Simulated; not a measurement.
# Electron scattering at the Σ9 (221) boundary in fcc Au with vacancy (substitutional), part 2 of 2

How much does the Σ9 (221) boundary in fcc Au with vacancy (substitutional) reflect electrons?

unnamed code; plane-wave DFT, PBE, PAW files; relaxation of a bicrystal slab with its lowest layers held; PAW set soft_1 (the session's first sound run).

So far. Step 2 (Relaxing the bicrystal): The largest force component on a free atom ends at 0.027 eV/Å, under the tolerance of 0.03, after 10 steps.

### 3. Transmission across the boundary

Bulk layers of each grain are laid under and over the relaxed boundary, and a lead is named in the middle of each, away from the free faces. The mesh across the current, 22×8, is finer than the density's, because channels open and close sharply across the zone. Energies from -0.1 to 0.1 eV in steps of 0.05 eV are too few for the program's thermal sum, so it prints no conductance; for a metal the transmission near the Fermi level serves, at a fraction of the cost.

This step: plane-wave DFT, PBE, PAW files; ballistic transport by layer matching (Landauer), zero bias; boundary relaxed in a short slab, bulk layers laid on; PAW set soft_1.

System of this step: Σ9 (221) boundary in fcc Au with vacancy (substitutional). The cell holds 62 atoms: 62 Au. Cell: a = 2.884 Å, b = 8.651 Å, c = 50.638 Å, α = 90.0°, β = 90.0°, γ = 90.0°. It derives from Au. Regions: lower grain, 26 atoms (26 Au); boundary, 16 atoms (16 Au); upper grain, 20 atoms (20 Au). Vacuum lies along c.

input.yaml reads:

```yaml
crystal:
  lattice:
    - [2.8837582304, 0.0, 0.0]
    - [0.0, 8.6512746911, 0.0]
    - [0.0, 0.0, 50.6377684569]
  atoms:
    - { symbol: Au, position: [-17.0, -9.4444444443, 0.0789924225] }
    - { symbol: Au, position: [-16.5, -9.1666666665, 0.0924153745] }
    - { symbol: Au, position: [-16.0, -8.8888888888, 0.1058383264] }
    - { symbol: Au, position: [-15.5, -8.611111111, 0.1192612784] }
    - { symbol: Au, position: [-15.0, -8.3333333332, 0.1326842303] }
    - { symbol: Au, position: [-14.5, -8.0555555554, 0.1461071823] }
    - { symbol: Au, position: [-14.0, -7.7777777777, 0.1595301342] }
    - { symbol: Au, position: [-13.5, -7.4999999999, 0.1729530862] }
    - { symbol: Au, position: [-13.0, -7.2222222221, 0.1863760382] }
    - { symbol: Au, position: [-12.5, -6.9444444443, 0.1997989901] }
    - { symbol: Au, position: [-12.0, -6.6666666666, 0.2132219421] }
    - { symbol: Au, position: [-11.5, -6.3888888888, 0.226644894] }
    - { symbol: Au, position: [-11.0, -6.111111111, 0.240067846] }
    - { symbol: Au, position: [-10.5, -5.8333333333, 0.253490798] }
    - { symbol: Au, position: [-10.0, -5.5555555555, 0.2669137499] }
    - { symbol: Au, position: [-9.5, -5.2777777777, 0.2803367019] }
    - { symbol: Au, position: [-9.0, -4.9999999999, 0.2937596538] }
    - { symbol: Au, position: [-8.5, -4.7222222222, 0.3071826058] }
    - { symbol: Au, position: [-8.0, -4.4444444444, 0.3206055578] }
    - { symbol: Au, position: [-7.5, -4.1666666666, 0.3340285097] }
    - { symbol: Au, position: [-7.0, -3.8888888888, 0.3474514617] }
    - { symbol: Au, position: [-6.5, -3.6111111111, 0.3608744136] }
    - { symbol: Au, position: [-6.0, -3.3333333333, 0.3742973656] }
    - { symbol: Au, position: [-5.5, -3.0555555555, 0.3877203175] }
    - { symbol: Au, position: [-5.0, -2.7777777777, 0.4011432695] }
    - { symbol: Au, position: [-4.5, -2.5, 0.4145662215] }
    - { symbol: Au, position: [0.0, 0.7777777778, 0.4279891734] }
    - { symbol: Au, position: [0.5, 0.034721124, 0.4511457057] }
    - { symbol: Au, position: [0.0, 0.3246654888, 0.4555411007] }
    - { symbol: Au, position: [0.5, 0.6305903884, 0.4694542397] }
    - { symbol: Au, position: [0.0, 0.8833303489, 0.496294665] }
    - { symbol: Au, position: [0.5, 0.1618723968, 0.5059361447] }
    - { symbol: Au, position: [0.0, 0.4472913619, 0.5064318333] }
    - { symbol: Au, position: [0.5, 0.6997492647, 0.5347016108] }
    - { symbol: Au, position: [0.0, 0.4394786053, 0.5600914484] }
    - { symbol: Au, position: [0.5, 0.1521512107, 0.562385384] }
    - { symbol: Au, position: [0.0, 0.8745686142, 0.5744085428] }
    - { symbol: Au, position: [0.5, 0.6156466172, 0.598997363] }
    - { symbol: Au, position: [0.0, 0.3111777769, 0.6104952311] }
    - { symbol: Au, position: [0.5, 0.0254494897, 0.6186555089] }
    - { symbol: Au, position: [0.0, 0.7650778064, 0.6404713415] }
    - { symbol: Au, position: [0.5, 0.4692380604, 0.6525485383] }
    - { symbol: Au, position: [-5.0, -2.8085397174, 0.6659714903] }
    - { symbol: Au, position: [-5.5, -3.0863174952, 0.6793944422] }
    - { symbol: Au, position: [-6.0, -3.364095273, 0.6928173942] }
    - { symbol: Au, position: [-6.5, -3.6418730507, 0.7062403462] }
    - { symbol: Au, position: [-7.0, -3.9196508285, 0.7196632981] }
    - { symbol: Au, position: [-7.5, -4.1974286063, 0.7330862501] }
    - { symbol: Au, position: [-8.0, -4.475206384, 0.746509202] }
    - { symbol: Au, position: [-8.5, -4.7529841618, 0.759932154] }
    - { symbol: Au, position: [-9.0, -5.0307619396, 0.773355106] }
    - { symbol: Au, position: [-9.5, -5.3085397174, 0.7867780579] }
    - { symbol: Au, position: [-10.0, -5.5863174951, 0.8002010099] }
    - { symbol: Au, position: [-10.5, -5.8640952729, 0.8136239618] }
    - { symbol: Au, position: [-11.0, -6.1418730507, 0.8270469138] }
    - { symbol: Au, position: [-11.5, -6.4196508285, 0.8404698658] }
    - { symbol: Au, position: [-12.0, -6.6974286062, 0.8538928177] }
    - { symbol: Au, position: [-12.5, -6.975206384, 0.8673157697] }
    - { symbol: Au, position: [-13.0, -7.2529841618, 0.8807387216] }
    - { symbol: Au, position: [-13.5, -7.5307619396, 0.8941616736] }
    - { symbol: Au, position: [-14.0, -7.8085397173, 0.9075846255] }
    - { symbol: Au, position: [-14.5, -8.0863174951, 0.9210075775] }
kpoints:
  mp_grid: { grid: [9, 3, 1] }
hamiltonian:
  xc: pbe
  pseudopotentials: { kind: paw, paw: { folder: soft_1 } }
scf:
  occupations: { method: fermi_dirac, width: 0.1 }
output:
  transmission:
    leads: [[14, 15], [50, 51]]
    kmesh: [22, 8]
    e_range: [-0.1, 0.1]
    de: 0.05
  write_potential: true
  write_density: true
  volumetric_format: npy
  elf: true
```

Run with:

```console
> dft run input.yaml --threads 4 --pin off --max-ram 15360MiB --backend cpu --events-out ev --progress --plain --runs-dir out
```

Numbers of over 12 decimals in the logs are rounded to 6 here.

The program printed:

```text
[...]
Crystal: 62 atoms, lattice volume = 1263.320 Å³
Basis set: ecut = 420 eV, 24709 PW (Γ)
Bands: 707, of which v1, the nominal top of the filled ones, is band 589 counted from 1 (588 counted from 0)
Symmetry: 2 space group operations
[...]
k-points: 10 of 27 (time reversal used)
[...]
SCF iter   1: F=—  HF=-815386.766952 eV  |F-HF|=—  |Δ(HF+E_count)|=         —  Δρ=6.16e-2  dr2=6.61e1  ethr=3.10e-3  ⟨swp⟩=5.2  Hψ=22640  notcnv=0  defer=716
[...]
SCF iter  10: F=-815371.029819 eV  HF=-815371.029819 eV  |F-HF|=1.26e-8  |Δ(HF+E_count)|=   9.80e-8  Δρ=1.28e-6  dr2=3.42e-8  ethr=8.49e-12  ⟨swp⟩=12.6  Hψ=32342  notcnv=0
SCF 1 converged in 10 iterations: F = -815371.029819 eV  dr2 = 3.42e-8
[...]
transmission: 300 of 3000 steps passed
transmission: 600 of 3000 steps passed
[...]
transmission: 3000 of 3000 steps passed
WARN: The output density's exchange-correlation potential varies sharply where the density is thin. Do not read a vacuum level from v_tot or v_xc, or from such a field of the output density. On a cell that repeats whose density bears no net charge and no dipole along the vacuum's axis use v_es (v_loc + v_h of the components); under efield.dipole_correction with no amplitude use v_es + v_field, which holds any externa [...]
SCF converged after 10 iterations
Free energy (F): -815371.029819 eV
[...]
Internal energy: -815370.509958 eV  (E = F + TS)
E sigma→0 (E₀):  -815370.769888 eV
Entropy (-TS):   -0.519861 eV (-8.385 meV/atom)
Fermi energy:    16.334239 eV
[...]
--- Band table (eV; the first three rows and the last of 10) ---
  k-point 0: bands = [... 585 lower, 14.6259, 14.6776, 14.7080, 14.7251, 14.7640, 14.7743, 14.7756, 14.9678, ... 114 higher]
  k-point 1: bands = [... 585 lower, 14.6899, 14.7022, 14.7163, 14.7175, 14.7481, 14.7915, 14.8554, 15.0224, ... 114 higher]
  k-point 2: bands = [... 585 lower, 14.7215, 14.7611, 14.8215, 14.8557, 14.9713, 15.1277, 15.1698, 15.3676, ... 114 higher]
  k-point 9: bands = [... 585 lower, 17.3004, 17.3240, 17.3741, 17.4104, 17.5361, 17.5981, 17.6272, 17.7429, ... 114 higher]
--- Transmission ---
  basis      : 221 plane waves across, 50 finite elements along
  points     : 60, standing for a mesh of 22 x 8
  energies   : 5 from -0.100000 to 0.100000 eV about the Fermi level, 0.050000 eV apart; the leads are filled to 0.000000 eV, and channels, transmission and decay are at 0.000000 eV
  crystal 0  : Au4, at the sites [14, 15], period 2.7188 Å, over 18.35 Å; its Hamiltonian steps by up to 50.1 meV: too much for a lead, lay more layers or, if its atoms are ordered, name the step of that order
    offset         : up to 0.0000 Å between an atom of the period and one for which it stands
    channels       : 2.903409e0 a spin
    conductance    : none, the energies end too early or step too widely for 300 K: set another output.transmission.e_range or a lower de, or, where they end at an eighth of basis.ecutwfc, a higher one
[...]
channels       : 2.903409e0 a spin
[...]
junction   : crystal 0 to crystal 1, 13.18 to 37.46 Å
    transmission   : 2.198091e0 a spin
[...]
```

Elapsed: 48 min, on 4 threads of Arm Neoverse N1, shared host; peak memory 10 GiB.

Numbers from this step:

```
free energy                                    : -815371.0298 eV
energy at zero smearing                        : -815370.7699 eV
Fermi energy                                   : 16.33 eV
cell area                                      : 24.95 Å²
transmission per spin nearest the Fermi level  : 2.198
open channels per spin nearest the Fermi level : 2.903
open channels per spin, upper lead             : 2.903
step of the lead's potential                   : 50.1 meV
step of the upper lead's potential             : 47.4 meV
```

Per spin. Transmission, zone mean against energy, zero at the Fermi level:

```csv
energy (eV),"transmission, zone mean"
-0.1000,2.20
-0.0500,2.19
0.0000,2.20
0.0500,2.19
0.1000,2.20
```

Per spin. Open channels, zone mean against energy, zero at the Fermi level:

```csv
energy (eV),lead,upper lead
-0.1000,2.84,2.84
-0.0500,2.86,2.84
0.0000,2.90,2.90
0.0500,2.88,2.87
0.1000,2.86,2.86
```

Transmission over k1 and k2. At 0.0000 eV from the Fermi level.

Ten even steps from '0' (0.25) to '9' (3.02):
```
1556657898444898756655
2556788898535898887655
2668889998777899988866
3688889988777889988886
2668889998777899988866
2556788898535898887655
1556657898444898756655
1566655691000196556665
```
Columns: k1 (b1) from -0.5 to 0.455; rows upwards: k2 (b2) from -0.5 to 0.375.

Open channels over k1 and k2. At 0.0000 eV from the Fermi level.

Ten even steps from '_' (2.00) to '@' (4.00):
```
@@________++++++++@@++++++@@++++++++________
@@++__++++++++++++++@@++@@++++++++++++++__++
@@++++++++++++++++++++++++++++++++++++++++++
@@++++++++++++++++++++++++++++++++++++++++++
@@++++++++++++++++++++++++++++++++++++++++++
@@++__++++++++++++++@@++@@++++++++++++++__++
@@________++++++++@@++++++@@++++++++________
@@____________@@@@__________@@@@____________
```
Columns: k1 (b1) from -0.5 to 0.455; rows upwards: k2 (b2) from -0.5 to 0.375.

Electrostatic potential energy in the cb plane at fractional x = 0.000, with atoms of Au within 0.2 Å of it. With pseudopotentials it is smooth inside the atoms' cores, unlike the true potential.

Ten even steps from '0' (-33 eV) to '9' (21 eV), each cell a mean:
```
99987678985000058986568999999999999999999999
99999999986200268851025899999999999999999999
99999999998633588720003899888899999999999999
99999999999888899720003898533689999999999999
99999999999999999851125885100279999999999999
76689999999999999986568984000169999999999999
31147999999999999999899985100279999999999999
00016999888999999999999997423689999999999999
00016887445899999999999999878899999999999999
20137873001589999999999999999999999999999999
65578961000389877789999999999999999999999999
98899972000488731258999999999999999999999999
99999985323788400027999889999999999999999999
99999998778898300017887446899999999999999999
99999999999998510138873002689999999999999999
99999999999999864578861000589877899999999999
79999999999999988899961001588632368999999999
58998889999999999999984214788400038999999999
48986568999999999999998768997300027999999999
68851014899999999999999999998410148999999999
89730002799877899999999999999753579999999999
99830002788533589999999999999988899999999999
99862125886100168999999999999999999999999999
```
Columns run along c (16.0 Å, from fractional 0.68 to 1.00 of the cell; values clipped at the 3rd and 97th percentile), rows up along b (8.7 Å). Atoms in or near the plane, at fractional coordinates: Au at (0.69, 0.64), Au at (0.72, 0.08), Au at (0.75, 0.52), Au at (0.77, 0.97), Au at (0.80, 0.41), Au at (0.83, 0.86), Au at (0.85, 0.30), Au at (0.88, 0.75), Au at (0.91, 0.19).

ELF in the cb plane at fractional x = 0.000, with atoms of Au within 0.2 Å of it. It is the smooth field of the valence electrons, not physical close to the nuclei.

Ten even steps from '0' (0.00) to '9' (0.80), each cell a mean:
```
22223433224699642234443222221112222211000000
22222222224677642346664222221112222221000000
22111122223455432357975322233222222211000000
22111222222233222357975323455422222211000000
22221222221122222346654224677532222110000000
34432222211112222234443235798642211100000000
56653222221112222222222224677642110000000000
68864222332222222111222223555432100000000000
69864223554322222111222222333322100000000000
56653235676422222211222221122222100000000000
45432246897532234332222211112222110000000000
22222235786532356643222211112222210000000000
11222224565323568753222222222222210000000000
11222222333223579863223454222222211000000000
12222211222222467653235676422222221100000000
22222211122222345432246896422233332110000000
32222211122222223222246786422456543210000000
42222222222221112222235665323578754210000000
53234443222221111222223443223579764210000000
42246665322222112222212222223567653210000000
32357975322233222222111122222355432210000000
22357975323455432222111122222223222210000000
22246664324677642222222222221112222211000000
```
Columns run along c (16.0 Å, from fractional 0.68 to 1.00 of the cell), rows up along b (8.7 Å). Atoms in or near the plane, at fractional coordinates: Au at (0.69, 0.64), Au at (0.72, 0.08), Au at (0.75, 0.52), Au at (0.77, 0.97), Au at (0.80, 0.41), Au at (0.83, 0.86), Au at (0.85, 0.30), Au at (0.88, 0.75), Au at (0.91, 0.19).

Valence density in the cb plane at fractional x = 0.000, with atoms of Au within 0.2 Å of it. It is the smooth field of the valence electrons, not physical close to the nuclei.

Values in e/Å³, 12 rows by 16 columns, each cell a mean:
```
 0  0  0  1  9  3  1  3  0  0  0  0  0  0  0  0
 0  0  0  0  2  1  2 10  1  1  1  0  0  0  0  0
 0  0  0  0  0  0  1  4  1  5  7  0  0  0  0  0
 6  2  0  0  0  0  0  0  0  4  5  0  0  0  0  0
 9  3  1  3  0  0  0  0  0  0  1  0  0  0  0  0
 2  1  3 10  1  1  1  0  0  0  0  0  0  0  0  0
 0  0  1  4  1  5  7  0  0  0  0  0  0  0  0  0
 0  0  0  0  0  4  5  0  5  2  0  0  0  0  0  0
 0  0  0  0  0  0  0  1  9  4  1  3  0  0  0  0
 1  1  1  0  0  0  0  0  1  1  2 11  1  0  0  0
 0  5  6  0  0  0  0  0  0  0  1  4  1  0  0  0
 0  4  5  1  5  2  0  0  0  0  0  0  0  0  0  0
```
Columns run along c (16.0 Å, from fractional 0.68 to 1.00 of the cell), rows up along b (8.7 Å). Atoms in or near the plane, at fractional coordinates: Au at (0.69, 0.64), Au at (0.72, 0.08), Au at (0.75, 0.52), Au at (0.77, 0.97), Au at (0.80, 0.41), Au at (0.83, 0.86), Au at (0.85, 0.30), Au at (0.88, 0.75), Au at (0.91, 0.19).

Over the solved energies the transmission per spin lies between 2.19 and 2.20, out of 2.87 channels of the lead on average (up to 2.90). The log calls the step of a lead's potential too much.

### 4. Specific resistance

This step: plane-wave DFT, PBE, PAW files; ballistic transport by layer matching (Landauer), zero bias; specific resistance of the boundary; PAW set soft_1.

This step gave:

```
area resistance                      : 0.3426 fΩ m²
T over the leads' mean channel count : 0.7664
```

Averaged over the energies near the Fermi level, 76.6 % of the channels pass, which makes 0.343 fΩ m².

By hand, with T and the leads' channels N averaged over the energies near the Fermi level: RA = A (h/2e²)(1/T − ½[1/N₁ + 1/N₂]) = 24.95×10⁻²⁰ m² × 12 906 Ω × (1/2.195 − ½[1/2.867 + 1/2.860]) = 0.343 fΩ m².

### 5. Outcome

| Item | Value |
| --- | --- |
| specific resistance of the boundary | 0.343 fΩ m² |
| share of channels that pass | 0.766 |

What this shows: The boundary has a specific resistance of 0.34 fΩ m². The boundary reflects 23 % of the channels; 0.34 fΩ m² is 3.4×10⁻¹² Ω·cm². That equals the resistance of 15 nm of bulk Au at 300 K (measured 2.271 µΩ cm, CRC Handbook of Chemistry and Physics, 84th ed., 2003, Electrical Resistivity of Pure Metals). One vacancy in 24.9 Å² of boundary is a high coverage. In the relaxation the upper grain slid sideways by about 0.3 Å, so the result belongs to the position that it found, not to the starting one. Each plane of this narrow cell holds one atom, so the vacancy takes out a whole plane, and the boundary may close into another structure. One starting structure was relaxed; another shift or atom count at the boundary may lie lower. Spin-orbit coupling is left out, which matters for Au. A lead's potential steps by up to 50 meV from period to period, which the log calls too much, so longer leads could move the result.

[Logs are printed without paths, hosts, clocks, repeated set-up lines and the standing remarks that a program may print on its own settings, such as how far it seeks lower states.]

[Hosts, paths, dates, database ids (printed as entryN), source tags and the programs' standing remarks are cut or masked in the printed files.]
